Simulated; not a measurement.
**Predicting a coupling of 1 ML Cr on Au(111), hcp site, 2 substrate layers, relaxed from a short series in in-plane strain**

How does one exchange coupling of 1 ML Cr on Au(111), hcp site, 2 substrate layers, relaxed follow strain? One row of the series is withheld as a test of the fit.

Program: an electronic-structure code. Level of theory: PBE; plane-wave spin-polarised DFT, collinear, PAW, exchange couplings from one run's states; PAW set soft_1. Results are calculated unless marked as measured.

In doubt: couplings from runs with rigid moments are approximate, which bears on exchange couplings and what follows from them.

### Step 1. Set-up

The cell holds 6 atoms: 4 Au and 2 Cr. Its edges and angles: a = 2.878 Å, b = 5.756 Å, c = 18.502 Å, α = 90.0°, β = 90.0°, γ = 120.0°. Relaxed from a cell built as: pseudomorphic film on a typed substrate lattice, hard-sphere layer spacings, unrelaxed, 14 A of vacuum. Vacuum lies along c.

### Step 2. The reference run

The input, input.yaml:

```yaml
crystal:
  lattice:
    - [2.87792491, -2.9e-07, 0.0]
    - [-2.8779244, 4.98471244, 0.0]
    - [0.0, 0.0, 18.50201]
  atoms:
    - { symbol: Au, position: [0.0, 0.0, 0.36915662] }
    - { symbol: Au, position: [0.0, 0.5, 0.36915662] }
    - { symbol: Au, position: [0.66666667, 0.166666665, 0.50703555] }
    - { symbol: Au, position: [0.66666667, 0.666666665, 0.50703555] }
    - { symbol: Cr, position: [0.0, 0.0, 0.62914882], spin: 3.6 }
    - { symbol: Cr, position: [0.0, 0.5, 0.62914882], spin: -3.6 }
magnetization:
  spin_polarized: true
kpoints:
  mp_grid: { grid: [16, 8, 1] }
  band_path:
    path:
      - [0.0, 0.0, 0.0]
      - [-0.5, 0.5, 0.0]
      - [-0.5000000004, 4.0e-10, 0.0]
      - [-4.0e-10, -0.4999999996, 0.0]
      - [0.0, 0.0, 0.0]
    npoints: 11
hamiltonian:
  xc: pbe
  pseudopotentials: { kind: paw, paw: { folder: soft_1 } }
scf:
  occupations: { method: fermi_dirac, width: 0.05 }
  lower_state_search: "off"
output:
  write_bands: true
  eigenstates:
    nscf_kmesh: { grid: [24, 12, 1] }
    top_band: c78
    exchange_couplings: { magnetic: [{ species: Cr }], moments: rigid }
checkpoint:
  read: ground.run
```

Run with:

```
> dft run input.yaml --threads 4 --pin off --max-ram 8192MiB --backend cpu --events-out ev --progress --plain --runs-dir out
```

Numbers of over 12 decimals in the logs are rounded to 6 here.

Log:

```text
[...]
k-point 0 ↑: bands = [... 48 lower, 2.8125, 2.9253, 3.3654, 3.6812, 4.0836, 4.1466, 4.9686, 5.1543, ... 11 higher]
  k-point 1 ↑: bands = [... 48 lower, 2.6219, 2.9350, 3.3851, 3.4045, 3.6854, 4.2699, 4.3610, 5.1567, ... 11 higher]
  k-point 2 ↑: bands = [... 48 lower, 2.2494, 2.6876, 3.2363, 3.3758, 3.4341, 3.6942, 4.5688, 5.1020, ... 11 higher]
  k-point 40 ↓: bands = [... 48 lower, 3.3815, 3.4925, 4.1941, 4.5011, 4.6257, 5.2067, 5.9478, 6.0497, ... 11 higher]
[key lines of the parts left out:]
SCF converged after 3 iterations
Magnetization: -0.0000 μB (52.0000 up, 52.0000 down)
Free energy (F): -59357.055739 eV
Fermi energy:    3.944623 eV
```

The job ended after 4.7 min (4 threads of Arm Neoverse V2, shared host; peak memory 2.9 GiB; 19 min of CPU time).

The state is antiferromagnetic, the couplings are taken by the formula for rigid moments, and E = −Σ J_ij e_i·e_j over ordered pairs of unit vectors. The series follows the Cr–Cr pairs at 2.88 Å that are the strongest in this run (other pairs at that distance have -28.1 to -28.1 meV and are not followed). The other runs scale the plane of the sheet and the atoms with it by 1 + ε, without relaxing, and converge the same order anew.

### Step 3. The series

| strain ε (%) | J (meV) | mean-field temperature (K) | largest moment (μB) | cheapest rotation on the mesh | gap |
| --- | --- | --- | --- | --- | --- |
| -4 | -55.55 | 1265 | 3.47 | negative | none |
| -2 | ? | ? | ? | ? | ? |
| 0 | -49.7 | 1205 | 3.64 | not negative | none |
| +2 | -46.47 | 1185 | 3.70 | not negative | none |

The cheapest rotation is the lowest energy of a small turn of the moments; a negative one marks a state that is not the lowest by its couplings. Wanted: J at strain ε = -2 %.

### Step 4. The fit

J is a net of several terms, and no law is assured; as a first guess try a power of the distance, |J| ∝ d^(−n), a straight line of ln|J| against ln(1 + ε): ln|J| = a + b ln(1 + ε), with n = −b.

| x = ln(1 + ε) | y = ln\|J\| | x − x̄ | y − ȳ | fit |
| --- | --- | --- | --- | --- |
| -0.04082 | 4.017 | -0.0338 | 0.0966 | 4.019 |
| 0 | 3.906 | 0.00701 | -0.0147 | 3.900 |
| 0.01980 | 3.839 | 0.0268 | -0.0819 | 3.843 |

With x̄ = -0.007006 and ȳ = 3.921, least squares gives b = Σ(x − x̄)(y − ȳ)/Σ(x − x̄)² = -2.911 and a = ȳ − b x̄ = 3.900. At x = -0.02020 the line gives y = 3.959, so J = -52.4 meV.

### Step 5. Outcome

| Item | Value |
| --- | --- |
| J predicted by the fit | -52.4 meV |
| J of the withheld run | -52.8 meV |
| mean-field temperature of the withheld run | 1202 K |
| largest moment of the withheld run | 3.56 μB |
| its cheapest rotation and gap | negative, none |

In words: The fit predicts -52.4 meV, and the withheld run gave -52.8 meV: a miss of under 1 %. The line holds the rows used within 1 % of J. The mean exponent is n = 2.9; between neighbouring rows it runs from 2.7 to 3.4. In 4 of the 4 runs the program gave no Tyablikov temperature (state not lowest and low dimensional). Where the cheapest rotation is negative the state is not the lowest by its own couplings, or nearly so, and the mean-field temperature can be that of another order; the fit is made on J alone. At constrained moments the reference run gives -44.9 meV for these pairs.

Caveats: Computed site moments are counted inside spheres whose size follows the cell. Couplings at rigid moments can miss size and sign. Atoms were strained with the cell and not relaxed. Temperatures are mean-field values for classical spins, which lie above the model's own transition. Against total energies, these couplings put the other orders at 384 meV («ferro +», self-consistent 406) a magnetic atom above «antiferro q=(0,1/2,0) +−» (free energies at a smearing of 0.05 eV; pairs out to 7.6 Å, the last 1 Å of which moves the sums by up to 0.52 meV; q in fractions of the reciprocal vectors of the smallest cell). The program's own search for lower states was off in the run that this rests on.

[Logs and program files are shortened in this print: banners, set-up blocks, solver, clock and traceback lines can be left out without a mark of their own.]

[Logs are printed without paths, hosts, clocks, repeated set-up lines and the standing remarks that a program may print on its own settings, such as how far it seeks lower states.]

[Hosts, paths, dates, database ids (printed as entryN), source tags and the programs' standing remarks are cut or masked in the printed files.]

[Where a cell is said to come from a database of computed structures, the database is the Materials Project.]
